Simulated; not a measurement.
# NaGeCl3 (built on the sites of a database entry of CsGeBr3): phonon inputs changed

Aim: a phonon run on NaGeCl3 (built on the sites of a database entry of CsGeBr3) at the usual settings, then tests of other inputs against it.

Method: DFT PBEsol, scalar-relativistic, plane waves, PAW.

Most raw output is cut from this account.

The structure was built from a prototype and need not be the compound's stable phase.

### Step 1. The starting structure

It takes space group Pm-3m (No. 221, cubic). The conventional cell has a = 5.132 Å, b = 5.132 Å, c = 5.132 Å, α = 90.00°, β = 90.00°, γ = 90.00°. Nearest to Na lie 12 Cl at 3.63 Å. Nearest to Ge lie 6 Cl at 2.57 Å. Nearest to Cl lie 2 Ge at 2.57 Å. Farther neighbours and most contacts between anions are not listed.

### Step 2. Modes at Γ

The cell comes from relaxations at this level that are not shown. The zone centre comes first: it holds the modes that light can see, as far as symmetry allows. The response to a homogeneous field gives the Born charges and the dielectric tensor.

File input.yaml:

```yaml
crystal:
  lattice:
    - [5.1317724219, 0.0, 0.0]
    - [0.0, 5.1317724219, 0.0]
    - [0.0, 0.0, 5.1317724219]
  atoms:
    - { symbol: Na, position: [0.0, 0.0, 0.0] }
    - { symbol: Ge, position: [0.5, 0.5, 0.5] }
    - { symbol: Cl, position: [0.5, 0.5, 0.0] }
    - { symbol: Cl, position: [0.5, 0.0, 0.5] }
    - { symbol: Cl, position: [0.0, 0.5, 0.5] }
kpoints:
  mp_grid: { grid: [6, 6, 6] }
hamiltonian:
  xc: pbesol
scf:
  occupations: { method: fixed }
output:
  eigenvalues: true
phonons:
  method: dfpt
  dielectric: true
  rigid_motions: translations
```

Started as:

```bash
$ dft run input.yaml --threads 8 --pin off --max-ram 14336MiB --backend cpu --events-out ev --progress --plain --runs-dir out
```

It took 61 s on 8 threads of Arm Neoverse N1, shared host; peak memory 1.5 GiB; 7.2 min of CPU time.

This step gave:

```yaml
gap_on_the_k_mesh: 0.3610 eV
volume_per_atom: 27.03 Å³
sum_rule_residual_before_enforcement: 2.99e-5 eV/Å²
miss_of_the_charge_sum_rule: 0.005836 e
estimated_error_of_the_dielectric_tensor: 0.03448
estimated_error_of_the_born_charges: 0.06137 e
point_group: m-3m
highest_optical_mode_at_the_zone_centre_no_lo_to_term: 91.47 cm⁻¹
lowest_optical_zone_centre_mode: -90.6 cm⁻¹
mean_high_frequency_dielectric_constant: 7.442
largest_born_charge_third_of_the_trace: 5.044 e
top_of_the_zone_centre_spectrum_with_the_field: 239.1 cm⁻¹
```

Without the LO-TO term. Patterns of degenerate modes are one choice out of their space. The modes at Γ (shares of kinetic energy by element, %) (negative means imaginary):

```tsv
mode	frequency (cm⁻¹)	symmetry	Na %	Ge %	Cl %
1	-90.6	T1u	80	0	20
2	-90.6	T1u	80	0	20
3	-90.6	T1u	80	0	20
4	-46.0	T1u	0	35	65
5	-46.0	T1u	0	35	65
6	-46.0	T1u	0	35	65
7	0.0	acoustic	11	36	53
8	0.0	acoustic	11	36	53
9	0.0	acoustic	11	36	53
10	26.9	T2u	0	0	100
11	26.9	T2u	0	0	100
12	26.9	T2u	0	0	100
13	91.5	T1u	8	29	62
14	91.5	T1u	8	29	62
15	91.5	T1u	8	29	62
```

Displacements in mode 1 (-90.6 cm⁻¹), the largest set to 1:
```
Na1  0.00  0.14  1.00
Ge2  0.00  0.00 -0.01
Cl3  0.00 -0.04 -0.06
Cl4  0.00 -0.01 -0.28
Cl5  0.00 -0.04 -0.28
```

Displacements in mode 15 (91.5 cm⁻¹), the largest set to 1:
```
Na1  0.00 -0.76 -0.67
Ge2  0.00  0.80  0.71
Cl3  0.00 -1.00  0.77
Cl4  0.00  0.86 -0.89
Cl5  0.00 -1.00 -0.89
```

Before it was imposed, the acoustic sum rule was missed by 3.0e-5 eV/Å² and the charge sum rule by 0.0058 e. Small misses are needed for a sound result but don't prove that mesh and cutoff are converged. The lowest optical mode is imaginary, 90.6i cm⁻¹, so the energy falls along it.

The log warns of the k mesh: “the force constants stand on the 6×6×6 k-mesh, whose period is 7.76 times the interband length at k = (-0.5000, -0.5000, -0.5000), direct gap 0.361 eV, under 14: take them and everything formed from them as unconverged”.

### Step 3. Response at finite wavevector

Stability and thermal properties need the whole zone. Linear response on a 2×2×2 q mesh gives force constants as far as a supercell of that size would, and the tensors from the zone-centre run are typed in so that the long-range dipole term is interpolated apart.

input.yaml, the sections that differ from step 2:

```yaml
phonons:
  method: dfpt
  qmesh: [2, 2, 2]
  temperatures: { t_max: 1000, t_step: 50 }
  qpath:
    path:
      - [[0.0, 0.0, 0.0], [0.0, 0.5, 0.0], [0.5, 0.5, 0.0], [0.0, 0.0, 0.0], [0.5, 0.5, 0.5], [0.0, 0.5, 0.0]]
      - [[0.5, 0.5, 0.5], [0.5, 0.5, 0.0]]
    npoints: 10
  non_analytic_term:
    high_frequency_dielectric_tensor: [[7.4418, 0.0, 0.0], [0.0, 7.4418, 0.0], [0.0, 0.0, 7.4418]]
    born_effective_charges:
      - { species: Na, tensor: [[1.3111, 0.0, 0.0], [0.0, 1.3111, 0.0], [0.0, 0.0, 1.3111]] }
      - { species: Ge, tensor: [[5.0442, 0.0, 0.0], [0.0, 5.0442, 0.0], [0.0, 0.0, 5.0442]] }
      - { species: Cl, tensor: [[-0.548, 0.0, 0.0], [0.0, -0.548, 0.0], [0.0, 0.0, -5.2593]] }
      - { species: Cl, tensor: [[-0.548, 0.0, 0.0], [0.0, -5.2593, 0.0], [0.0, 0.0, -0.548]] }
      - { species: Cl, tensor: [[-5.2593, 0.0, 0.0], [0.0, -0.548, 0.0], [0.0, 0.0, -0.548]] }
    source: "zone-centre run at this cell"
# crystal, kpoints, hamiltonian, scf, output: as in step 2
```

Run time: 2 min. Hardware: 8 threads; peak memory 1.1 GiB.

Numbers from this step:

| Item | Value |
| --- | --- |
| sum-rule residual before enforcement | 3.31e-5 eV/Å² |
| lowest frequency on the path | -90.60 cm⁻¹ |
| highest frequency on the path or at a solved wavevector | 269.8 cm⁻¹ |
| lowest mode on the q mesh (acoustic modes at Γ apart) | -90.6 cm⁻¹ |

Frequencies (cm⁻¹) solved at each irreducible wavevector; negative means imaginary. Frequencies by wavevector, by row:

```tsv
q in reciprocal lattice units	star	mode 1	mode 2	mode 3	mode 4	mode 13	mode 14	mode 15
0 0 0	1	-90.6	-90.6	-90.6	-46	91.5	91.5	91.5
0 0 -0.5	3	-82.6	-82.6	-29	-29	82.9	183.5	257.2
0 -0.5 -0.5	3	-80.2	-80.2	-75.1	-71.2	184.9	230.2	262.9
-0.5 -0.5 -0.5	1	-84.1	-84.1	-84.1	-75.1	229.6	229.6	269.8
```

Symmetry leaves 4 wavevectors to solve. The lowest mode among them, the acoustic zeros apart, lies at Γ and is imaginary, 90.6i cm⁻¹, so the energy falls along it.

### Step 4. Test: the unrelaxed cell

The change under test: the unrelaxed cell. Away from rest the second derivatives are not those of a minimum. Against the base run the input also has its own field response in place of the typed tensors and a cap on SCF iterations.

File input.yaml:

```yaml
crystal:
  lattice:
    - [4.45199, 0.0, 0.0]
    - [0.0, 4.45199, 0.0]
    - [0.0, 0.0, 4.45199]
  atoms:
    - { symbol: Na, position: [0.0, 0.0, 0.0] }
    - { symbol: Ge, position: [0.5, 0.5, 0.5] }
    - { symbol: Cl, position: [0.5, 0.5, 0.0] }
    - { symbol: Cl, position: [0.5, 0.0, 0.5] }
    - { symbol: Cl, position: [0.0, 0.5, 0.5] }
kpoints:
  mp_grid: { grid: [6, 6, 6] }
hamiltonian:
  xc: pbesol
scf:
  occupations: { method: fixed }
  max_iter: 70
output:
  eigenvalues: true
phonons:
  method: dfpt
  dielectric: true
  rigid_motions: translations
  qmesh: [2, 2, 2]
  temperatures: { t_max: 1000, t_step: 50 }
  qpath:
    path:
      - [[0.0, 0.0, 0.0], [0.0, 0.5, 0.0], [0.5, 0.5, 0.0], [0.0, 0.0, 0.0], [0.5, 0.5, 0.5], [0.0, 0.5, 0.0]]
      - [[0.5, 0.5, 0.5], [0.5, 0.5, 0.0]]
    npoints: 10
```

It took 40 s on 8 threads; peak memory 0.54 GiB.

The run ended with an error after its SCF cycle had converged; no result of it is taken.

The fault put into the input: phonons at the unrelaxed input cell.

### Step 5. Test: a typed displacement of 0.03 Å

The change under test: a typed displacement of 0.03 Å. A short step drowns in force noise and a long one picks up anharmonic terms. Against the base run the input also has finite displacements, to which this key belongs, in place of linear response, in the unit cell and no typed dielectric and Born tensors.

File input.yaml:

```yaml
crystal:
  lattice:
    - [5.1317724219, 0.0, 0.0]
    - [0.0, 5.1317724219, 0.0]
    - [0.0, 0.0, 5.1317724219]
  atoms:
    - { symbol: Na, position: [0.0, 0.0, 0.0] }
    - { symbol: Ge, position: [0.5, 0.5, 0.5] }
    - { symbol: Cl, position: [0.5, 0.5, 0.0] }
    - { symbol: Cl, position: [0.5, 0.0, 0.5] }
    - { symbol: Cl, position: [0.0, 0.5, 0.5] }
kpoints:
  mp_grid: { grid: [6, 6, 6] }
hamiltonian:
  xc: pbesol
scf:
  occupations: { method: fixed }
output:
  eigenvalues: true
phonons:
  method: fd
  supercell: [1, 1, 1]
  amplitude: 0.03
```

It took 59 s on 8 threads; peak memory 0.61 GiB.

Numbers from this step:

* sum-rule residual before enforcement: 7.49e-4 eV/Å²
* highest optical mode at the zone centre (no LO-TO term): 91.49 cm⁻¹
* lowest optical zone-centre mode: -90.7 cm⁻¹

Without the LO-TO term. Patterns of degenerate modes are one choice out of their space. The modes at Γ (shares of kinetic energy by element, %) (negative means imaginary):

```tsv
mode	frequency (cm⁻¹)	symmetry	Na %	Ge %	Cl %
1	-90.7	T1u	80	0	20
2	-90.7	T1u	80	0	20
3	-90.7	T1u	80	0	20
4	-45.9	T1u	0	35	65
5	-45.9	T1u	0	35	65
6	-45.9	T1u	0	35	65
7	0.0	acoustic	11	36	53
8	0.0	acoustic	11	36	53
9	0.0	acoustic	11	36	53
10	26.8	T2u	0	0	100
11	26.8	T2u	0	0	100
12	26.8	T2u	0	0	100
13	91.5	T1u	8	29	62
14	91.5	T1u	8	29	62
15	91.5	T1u	8	29	62
```

With finite displacements and a typed displacement of 0.03 Å in place of linear response, the modes at Γ move by up to 0.1 cm⁻¹. The program judged the typed step too long and went on with 0.00375 Å, as its log says.

### Step 6. Results

```yaml
highest_optical_mode_at_the_zone_centre_no_lo_to_term_base: 91.5 cm⁻¹
lowest_optical_zone_centre_mode_base: -90.6 cm⁻¹
highest_optical_mode_at_the_zone_centre_no_lo_to_term_a_typed_displacement_of_0p03_a: 91.5 cm⁻¹
lowest_optical_zone_centre_mode_a_typed_displacement_of_0p03_a: -90.7 cm⁻¹
```

What this shows: With the unrelaxed cell the run ended with an error: phonons at the unrelaxed input cell. With finite displacements and a typed displacement of 0.03 Å in place of linear response, the modes at Γ move by up to 0.1 cm⁻¹. The program judged the typed step too long and went on with 0.00375 Å, as its log says. The base run itself has imaginary modes: it ran to its end, but the structure is not a minimum. With the field response the log warns that the k mesh is coarse for the force constants too, so the frequencies may not be converged. The starting cell was built on a prototype and not taken from a measurement, so the phase need not exist. These are harmonic frequencies at zero temperature: anharmonic shifts, linewidths and thermal expansion are left out.

[Logs are printed without paths, hosts, clocks, repeated set-up lines and the standing remarks that a program may print on its own settings, such as how far it seeks lower states.]

[Hosts, paths, dates, database ids (printed as entryN), source tags and the programs' standing remarks are cut or masked in the printed files.]
